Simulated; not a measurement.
Records of electronic-structure calculations.

**Os(0001) / 4.5 Å / 2 layers Ru(0001) / 4.5 Å / Os(0001) under bias**

The cell holds 26 atoms: 24 Os and 2 Ru. Cell: a = 2.734 Å, b = 2.734 Å, c = 72.614 Å, α = 90.0°, β = 90.0°, γ = 120.0°. It derives from Os and Ru. Regions: left lead, 12 atoms (12 Os); right lead, 12 atoms (12 Os); film, 2 atoms (2 Ru). Vacuum lies along c.

| Quantity | Value |
| --- | --- |
| method | plane-wave DFT, PBE, PAW files; density and current solved under bias between two reservoirs (Landauer), atoms on ideal sites; PAW set soft_1 |
| program | unnamed code |
| settings of one run | cutoff 420 eV, 8×8×1 k-mesh, Fermi-Dirac occupations, smearing width 0.1 eV, lead face Os(0001), film Ru(0001), film layers 2, gap left 4.5 Å, gap right 4.5 Å, PAW set soft 1 |
| cost | 2 runs, 8.3 min in all on 4 threads of Intel Xeon Platinum 8488C (Sapphire Rapids), shared host (the runs of this entry) |
| notes | The program’s warnings: xc potential rough in thin density. On every other k-point the current without the probe differs by up to 44 % (at 0.5 V), so the mesh isn’t converged. Spin-orbit coupling is left out, which matters for Os. |
| conductance at 0 V, with the probe | 1.0e14 S/m² |
| current density at 0.5 V, with the probe | 4.29e13 A/m² |
| voltage drop at 0.5 V, with the probe | 0.427 V |

With the voltage probe the junction passes 4.3e13 A/m² at 0.5 V and has a conductance of 1.0e14 S/m² at 0 V. With 0.086 G0 per surface cell the junction lies between tunnelling and contact.

[Hosts, paths, dates, database ids (printed as entryN), source tags and the programs' standing remarks are cut or masked in the printed files.]
